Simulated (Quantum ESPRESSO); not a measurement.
# MgS (F-43m): modes at Γ and the response to a field, part 2 of 4

Aim: the zone-centre modes of MgS (F-43m).

Quantum ESPRESSO 7.5; DFT LDA, scalar-relativistic, plane waves, GBRV ultrasoft pseudopotentials.

So far. Step 2 (A first look): A gap of 3.2 eV opens on this mesh, so the crystal is taken as an insulator; the start stands at -2.2 GPa. Step 4 (Ground state): The cell stands at 0.025 GPa, close enough for phonons.

**5. Linear response at Γ**

At q = 0 one unit cell holds all displacements; symmetry groups them into irreducible representations that are solved one by one. The response to a field gives ε∞ and the Born charges, which polar modes need.

The input, ph.in:

```
phonons
&inputph
   prefix = 'x'
   outdir = './tmp'
   fildyn = 'g.dyn'
   tr2_ph = 1.0d-18
   epsil = .true.
/
0.000000000000 0.000000000000 0.000000000000
```

Command:

```sh
OMP_NUM_THREADS=1 mpirun -n 4 ph.x -nk 4 -in ph.in > ph.out
```

Log:

```text
[banners, grids, parts of the stress and lines that vanish by symmetry left out]
[banner, memory and clock lines left out]
Program PHONON v.7.5

     ./tmp/x.save/

     IMPORTANT: XC functional enforced from input :
     Exchange-correlation= PZ
                           (   1   1   0   0   0   0   0)
     Any further DFT definition will be discarded
     Please, verify this is what you really want

     G-vector sticks info

     Reading collected, re-writing distributed wavefunctions in ./tmp/

     Number and degeneracy of irreps per q-point
       N         xq(1)         xq(2)         xq(3)   N irreps
       1   0.000000000   0.000000000   0.000000000       2
        3   3

     Calculation of q =    0.0000000   0.0000000   0.0000000

     phonons

     bravais-lattice index     =            2
     lattice parameter (alat)  =      10.5690  a.u.
     unit-cell volume          =     295.1473 (a.u.)^3
     number of atoms/cell      =            2
     number of atomic types    =            2
     kinetic-energy cut-off    =      55.0000  Ry
     charge density cut-off    =     440.0000  Ry
     convergence threshold     =      1.0E-18
     beta                      =       0.7000
     number of iterations used =            4
     Exchange-correlation= PZ
                           (   1   1   0   0   0   0   0)

     celldm(1)=   10.56898  celldm(2)=    0.00000  celldm(3)=    0.00000
     celldm(4)=    0.00000  celldm(5)=    0.00000  celldm(6)=    0.00000

     crystal axes: (cart. coord. in units of alat)
               a(1) = ( -0.5000  0.0000  0.5000 )
               a(2) = (  0.0000  0.5000  0.5000 )
               a(3) = ( -0.5000  0.5000  0.0000 )

     reciprocal axes: (cart. coord. in units 2 pi/alat)
               b(1) = ( -1.0000 -1.0000  1.0000 )
               b(2) = (  1.0000  1.0000  1.0000 )
               b(3) = ( -1.0000  1.0000 -1.0000 )

     Atoms inside the unit cell:

     Cartesian axes

     site n.  atom      mass           positions (alat units)
        1  Mg     24.3050   tau(    1) = (    0.00000    0.00000    0.00000  )
        2  S      32.0600   tau(    2) = (   -0.75000    0.75000    0.75000  )

     Computing dynamical matrix for
                    q = (   0.0000000   0.0000000   0.0000000 )

     25 Sym.Ops. (with q -> -q+G )

     G cutoff = 1244.9698  (  45863 G-vectors)     FFT grid: ( 50, 50, 50)
     G cutoff =  622.4849  (  16361 G-vectors)  smooth grid: ( 36, 36, 36)
     number of k points=    29
                       cart. coord. in units 2pi/alat
        k(    1) = (   0.0000000   0.0000000   0.0000000), wk =   0.0039062
        k(    2) = (  -0.1250000   0.1250000  -0.1250000), wk =   0.0312500
        k(    3) = (  -0.2500000   0.2500000  -0.2500000), wk =   0.0312500
        [... further k-points left out ...]

     PseudoPot. # 1 for Mg read from file:
     ./pseudo/Mg.upf
     Pseudo is Ultrasoft, Zval = 10.0
     Using radial grid of  821 points,  7 beta functions with:
                l(1) =   0
                l(2) =   0
                l(3) =   0
                l(4) =   1
                l(5) =   1
                l(6) =   2
                l(7) =   2
     Q(r) pseudized with  8 coefficients,  rinner =    1.200   1.200   1.200
                                                       1.200   1.200

     PseudoPot. # 2 for S  read from file:
     ./pseudo/S.upf
     Pseudo is Ultrasoft + core correction, Zval =  6.0
     Using radial grid of  907 points,  6 beta functions with:
                l(1) =   0
                l(2) =   0
                l(3) =   1
                l(4) =   1
                l(5) =   2
                l(6) =   2
     Q(r) pseudized with  8 coefficients,  rinner =    1.300   1.300   1.300
                                                       1.300   1.300

     Mode symmetry, T_d (-43m)  point group:

     Electric field:
     Dielectric constant
     Born effective charges as d Force / d E

     Atomic displacements:
     There are    2 irreducible representations

     Representation     1      3 modes -  To be done

     Representation     2      3 modes -  To be done

     Alpha used in Ewald sum =   2.8000

     Electric Fields Calculation

      iter #   1   av.it.:   6.5
      thresh= 1.000E-02 alpha_mix =  0.700 |ddv_scf|^2 =  6.077E-08

      iter #   2   av.it.:  14.4
      thresh= 2.465E-05 alpha_mix =  0.700 |ddv_scf|^2 =  7.022E-09

      iter #   3   av.it.:  13.4
      thresh= 8.380E-06 alpha_mix =  0.700 |ddv_scf|^2 =  3.336E-11

      iter #   4   av.it.:  14.8
      thresh= 5.776E-07 alpha_mix =  0.700 |ddv_scf|^2 =  3.019E-13

      iter #   5   av.it.:  13.5
      thresh= 5.494E-08 alpha_mix =  0.700 |ddv_scf|^2 =  8.793E-16

      iter #   6   av.it.:  15.1
      thresh= 2.965E-09 alpha_mix =  0.700 |ddv_scf|^2 =  7.698E-18

      iter #   7   av.it.:  15.4
      thresh= 2.775E-10 alpha_mix =  0.700 |ddv_scf|^2 =  4.225E-20

     End of electric fields calculation

          Dielectric constant in cartesian axis

          (       4.211754200      -0.000000000       0.000000000 )
          (      -0.000000000       4.211754200       0.000000000 )
          (       0.000000000       0.000000000       4.211754200 )

          Effective charges (d Force / dE) in cartesian axis without acoustic sum rule applied (asr)

           atom    1  Mg    Mean Z*:        1.87301
      Ex  (        1.87301        0.00000       -0.00000 )
      Ey  (        0.00000        1.87301        0.00000 )
      Ez  (       -0.00000        0.00000        1.87301 )
           atom    2  S     Mean Z*:       -1.87379
      Ex  (       -1.87379        0.00000        0.00000 )
      Ey  (        0.00000       -1.87379       -0.00000 )
      Ez  (        0.00000       -0.00000       -1.87379 )

          Effective charges Sum: Mean:       -0.00077
             -0.00077        0.00000       -0.00000
              0.00000       -0.00077       -0.00000
             -0.00000       -0.00000       -0.00077

          Effective charges (d Force / dE) in cartesian axis with asr applied:
           atom    1  Mg    Mean Z*:        1.87340
      E*x (        1.87340        0.00000       -0.00000 )
      E*y (       -0.00000        1.87340        0.00000 )
      E*z (       -0.00000        0.00000        1.87340 )
           atom    2  S     Mean Z*:       -1.87340
      E*x (       -1.87340       -0.00000        0.00000 )
      E*y (        0.00000       -1.87340       -0.00000 )
      E*z (        0.00000       -0.00000       -1.87340 )

     Representation #   1 modes #   1   2   3

     Self-consistent Calculation

      iter #   1   av.it.:   6.4
      thresh= 1.000E-02 alpha_mix =  0.700 |ddv_scf|^2 =  8.961E-08

      iter #   2   av.it.:  14.8
      thresh= 2.993E-05 alpha_mix =  0.700 |ddv_scf|^2 =  9.926E-09

      iter #   3   av.it.:  13.6
      thresh= 9.963E-06 alpha_mix =  0.700 |ddv_scf|^2 =  1.075E-10

      iter #   4   av.it.:  14.1
      thresh= 1.037E-06 alpha_mix =  0.700 |ddv_scf|^2 =  4.051E-13

      iter #   5   av.it.:  15.4
      thresh= 6.364E-08 alpha_mix =  0.700 |ddv_scf|^2 =  3.972E-15

      iter #   6   av.it.:  15.3
      thresh= 6.303E-09 alpha_mix =  0.700 |ddv_scf|^2 =  1.227E-17

      iter #   7   av.it.:  15.9
      thresh= 3.503E-10 alpha_mix =  0.700 |ddv_scf|^2 =  2.875E-19

     End of self-consistent calculation

     Convergence has been achieved

     Representation #   2 modes #   4   5   6

     Self-consistent Calculation

      iter #   1   av.it.:   8.4
      thresh= 1.000E-02 alpha_mix =  0.700 |ddv_scf|^2 =  1.048E-06

      iter #   2   av.it.:  14.8
      thresh= 1.024E-04 alpha_mix =  0.700 |ddv_scf|^2 =  9.329E-09

      iter #   3   av.it.:  16.4
      thresh= 9.659E-06 alpha_mix =  0.700 |ddv_scf|^2 =  8.165E-10

      iter #   4   av.it.:  15.4
      thresh= 2.857E-06 alpha_mix =  0.700 |ddv_scf|^2 =  1.996E-11

      iter #   5   av.it.:  16.2
      thresh= 4.468E-07 alpha_mix =  0.700 |ddv_scf|^2 =  1.400E-13

      iter #   6   av.it.:  16.3
      thresh= 3.741E-08 alpha_mix =  0.700 |ddv_scf|^2 =  1.528E-15

      iter #   7   av.it.:  14.6
      thresh= 3.909E-09 alpha_mix =  0.700 |ddv_scf|^2 =  5.298E-17

      iter #   8   av.it.:  15.7
      thresh= 7.278E-10 alpha_mix =  0.700 |ddv_scf|^2 =  1.455E-19

     End of self-consistent calculation

     Convergence has been achieved

     Number of q in the star =    1
     List of q in the star:
          1   0.000000000   0.000000000   0.000000000

          Dielectric constant in cartesian axis

          (       4.211754200      -0.000000000       0.000000000 )
          (      -0.000000000       4.211754200       0.000000000 )
          (       0.000000000       0.000000000       4.211754200 )

          Effective charges (d Force / dE) in cartesian axis without acoustic sum rule applied (asr)

           atom    1  Mg    Mean Z*:        1.87301
      Ex  (        1.87301        0.00000       -0.00000 )
      Ey  (        0.00000        1.87301        0.00000 )
      Ez  (       -0.00000        0.00000        1.87301 )
           atom    2  S     Mean Z*:       -1.87379
      Ex  (       -1.87379        0.00000        0.00000 )
      Ey  (        0.00000       -1.87379       -0.00000 )
      Ez  (        0.00000       -0.00000       -1.87379 )

          Effective charges Sum: Mean:       -0.00077
             -0.00077        0.00000       -0.00000
              0.00000       -0.00077       -0.00000
             -0.00000       -0.00000       -0.00077

          Effective charges (d Force / dE) in cartesian axis with asr applied:
           atom    1  Mg    Mean Z*:        1.87340
      E*x (        1.87340        0.00000       -0.00000 )
      E*y (       -0.00000        1.87340        0.00000 )
      E*z (       -0.00000        0.00000        1.87340 )
           atom    2  S     Mean Z*:       -1.87340
      E*x (       -1.87340       -0.00000        0.00000 )
      E*y (        0.00000       -1.87340       -0.00000 )
      E*z (        0.00000       -0.00000       -1.87340 )

     Diagonalizing the dynamical matrix

     q = (    0.000000000   0.000000000   0.000000000 )

 **************************************************************************
     freq (    1) =      -0.352945 [THz] =     -11.772985 [cm-1]
     freq (    2) =      -0.352945 [THz] =     -11.772985 [cm-1]
     freq (    3) =      -0.352945 [THz] =     -11.772985 [cm-1]
     freq (    4) =      10.303141 [THz] =     343.675794 [cm-1]
     freq (    5) =      10.303141 [THz] =     343.675794 [cm-1]
     freq (    6) =      10.303141 [THz] =     343.675794 [cm-1]
 **************************************************************************

     Mode symmetry, T_d (-43m)  point group:

     freq (   1-   3) =        -11.8  [cm-1]   --> T_2  G_15 P_4   I+R
     freq (   4-   6) =        343.7  [cm-1]   --> T_2  G_15 P_4   I+R
```

Run time: 1.8 min. Hardware: 4 MPI ranks of Arm Neoverse V1, shared host.

Numbers from this step:

* miss of the charge sum rule: 7.80e-4 e
* largest acoustic frequency at the zone centre before the sum rule: -11.77 cm⁻¹
* highest optical zone-centre mode (no LO-TO term): 343.7 cm⁻¹
* lowest optical zone-centre mode: 343.7 cm⁻¹
* mean high-frequency dielectric constant: 4.212
* largest Born charge in size (third of the trace): 1.874 e

Born charge (rows field, columns displacement), before the sum rule (e), principal values of the symmetric part by kind of site:

```tsv
atom	atoms with these values	low	middle	high	mean
Mg1	1	1.87	1.87	1.87	1.87
S2	1	-1.87	-1.87	-1.87	-1.87
```

In full for Mg1:

```
1.87 0.00 0.00
0.00 1.87 0.00
0.00 0.00 1.87
```

High-frequency dielectric tensor:

```
4.21 0.00 0.00
0.00 4.21 0.00
0.00 0.00 4.21
```

The acoustic modes at Γ come out as far as 11.8 cm⁻¹ from zero, where they should vanish, a sizeable error of basis and grid; the Born charges miss their sum rule by 7.8e-4 e, which is good.

**6. Modes with the sum rule**

A rigid shift of the crystal must cost nothing, but grids and finite bases break this; the acoustic sum rule is imposed before the matrix is diagonalised again. With Born charges the intensities follow, and the static dielectric tensor.

The input, dynmat.in:

```
&input
   fildyn = 'g.dyn'
   asr = 'simple'
   fileig = 'dynmat.eig'
   lperm = .true.
/
```

Command:

```sh
dynmat.x -in dynmat.in > dynmat.out
```

Log:

```text
[banner, memory and clock lines left out]
Program DYNMAT v.7.5

     Reading Dynamical Matrix from file g.dyn
     ...Force constants read
     ...epsilon and Z* read
     A direction for q was not specified:TO-LO splitting will be absent

     Polarizability (A^3 units)
     multiply by 0.482955 for Clausius-Mossotti correction
        11.178272   -0.000000    0.000000
        -0.000000   11.178272    0.000000
         0.000000    0.000000   11.178272

     IR activities are in (D/A)^2/amu units

# mode   [cm-1]    [THz]      IR
    1     -0.00   -0.0000    0.0000
    2     -0.00   -0.0000    0.0000
    3     -0.00   -0.0000    0.0000
    4    343.91   10.3103    5.8571
    5    343.91   10.3103    5.8571
    6    343.91   10.3103    5.8571

Electronic dielectric permittivity tensor (relative, adimensional)
         4.211754   -0.000000    0.000000
        -0.000000    4.211754    0.000000
         0.000000    0.000000    4.211754

 ... with zone-center polar mode contributions
         6.626595    0.000000    0.000000
         0.000000    6.626595    0.000000
         0.000000    0.000000    6.626595
```

The job ended after 0.46 s (1 thread).

This step gave:

```yaml
highest_optical_zone_centre_mode_no_lo_to_term: 343.9 cm⁻¹
lowest_optical_zone_centre_mode: 343.9 cm⁻¹
mean_static_dielectric_constant: 6.627
```

Unit eigenvectors of the mass-weighted matrix after the sum rule; no LO-TO term. The modes at Γ (shares of kinetic energy by element, %):

```tsv
mode	frequency (cm⁻¹)	symmetry	Mg %	S %
1	0.0	acoustic	43	57
2	0.0	acoustic	43	57
3	0.0	acoustic	43	57
4	343.9	T2	57	43
5	343.9	T2	57	43
6	343.9	T2	57	43
```

Displacements in mode 5 (343.9 cm⁻¹), the largest set to 1:
```
Mg1  0.00  0.00  1.00
S2   0.00  0.00 -0.76
```

Degenerate modes summed, no LO-TO term. Lines of the infrared spectrum (strongest = 100):

```tsv
position (cm⁻¹)	lines merged	label	IR intensity, relative
344	3	T2	100
```

Static dielectric tensor (ions relaxed, fixed cell):

```
6.63 0.00 0.00
0.00 6.63 0.00
0.00 0.00 6.63
```

The rule moves no optical mode by more than 0.3 cm⁻¹.

**7. Modes along a direction of q (1 0 0)**

A longitudinal polar mode sets up a macroscopic field that stiffens it; the term hangs on the direction from which q goes to zero.

The input, dynmat.in:

```
&input
   fildyn = 'g.dyn'
   asr = 'simple'
   fileig = 'dynmat.eig'
   q(1) = 1.0
   q(2) = 0.0
   q(3) = 0.0
/
```

Command:

```sh
dynmat.x -in dynmat.in > dynmat.out
```

Log:

```text
[banner, memory and clock lines left out]
Program DYNMAT v.7.5

     Reading Dynamical Matrix from file g.dyn
     ...Force constants read
     ...epsilon and Z* read

     Polarizability (A^3 units)
     multiply by 0.482955 for Clausius-Mossotti correction
        11.178272   -0.000000    0.000000
        -0.000000   11.178272    0.000000
         0.000000    0.000000   11.178272

     IR activities are in (D/A)^2/amu units

# mode   [cm-1]    [THz]      IR
    1     -0.00   -0.0000    0.0000
    2     -0.00   -0.0000    0.0000
    3     -0.00   -0.0000    0.0000
    4    343.91   10.3103    5.8571
    5    343.91   10.3103    5.8571
    6    431.38   12.9326    5.8571
```

Wall time 0.45 s (1 thread).

Read from the output:

- highest mode moved by the LO-TO term: 431.4 cm⁻¹

Zone-centre frequencies as printed; negative means imaginary. Modes:

```tsv
mode	frequency (cm⁻¹)
1	0
2	0
3	0
4	343.9
5	343.9
6	431.4
```

The field moves one mode, from 344 to 431 cm⁻¹; the others stay.

**8. Self-consistent run for the response, volume × 0.94**

Bonds stiffen under compression, so frequencies follow the volume; the atoms are not relaxed anew.

The input, scf.in:

```
&control
   calculation = 'scf'
   prefix = 'x'
   outdir = './tmp'
   pseudo_dir = './pseudo'
   tprnfor = .true.
   tstress = .true.
/
&system
   ibrav = 2
   celldm(1) = 10.3532228
   nat = 2
   ntyp = 2
   ecutwfc = 55.0
   ecutrho = 440.0
   occupations = 'fixed'
   nbnd = 10
/
&electrons
   conv_thr = 1.0d-12
   mixing_beta = 0.7
   electron_maxstep = 100
/
ATOMIC_SPECIES
 Mg     24.3050  Mg.upf
 S      32.0600  S.upf
ATOMIC_POSITIONS crystal
 Mg     0.000000000   0.000000000   0.000000000
 S      0.750000000   0.750000000   0.750000000
K_POINTS automatic
 8 8 8 0 0 0
```

Command:

```sh
OMP_NUM_THREADS=1 mpirun -n 4 pw.x -nk 4 -in scf.in > scf.out
```

Log:

```text
[banners, grids, parts of the stress and lines that vanish by symmetry left out]
[banner, memory and clock lines left out]
Program PWSCF v.7.5

[...]
kinetic-energy cutoff     =      55.0000  Ry
     charge density cutoff     =     440.0000  Ry
     scf convergence threshold =      1.0E-12
[...]
Exchange-correlation=  SLA  PZ   NOGX NOGC
                           (   1   1   0   0   0   0   0)
[...]
24 Sym. Ops. (no inversion) found
[...]
number of k points=    29
[...]
c_bands:  1 eigenvalues not converged
[...]
End of self-consistent calculation
[...]
highest occupied, lowest unoccupied level (ev):     3.6482    7.2100
!    total energy              =    -149.36086534 Ry
[...]
convergence has been achieved in  12 iterations
[...]
atom    1 type  1   force =     0.00000000    0.00000000    0.00000000
     atom    2 type  2   force =     0.00000000    0.00000000    0.00000000
     Total force =     0.000000     Total SCF correction =     0.000000
[...]
total   stress  (Ry/bohr**3)                   (kbar)     P=       43.51
[...]
XML data file, charge density, pseudopotentials, collected wavefunctions
```

It took 7.2 s on 4 MPI ranks.

Numbers from this step:

| Quantity | Value |
| --- | --- |
| volume per atom | 20.56 Å³ |
| pressure | 4.351 GPa |
| gap on the k-mesh | 3.562 eV |

(Part 2 of 4 ends here.)

[Host names and launcher messages were left out of these logs when they were recorded.]

[Logs are printed without paths, hosts, clocks, repeated set-up lines and the standing remarks that a program may print on its own settings, such as how far it seeks lower states.]

[Hosts, paths, dates, database ids (printed as entryN), source tags and the programs' standing remarks are cut or masked in the printed files.]
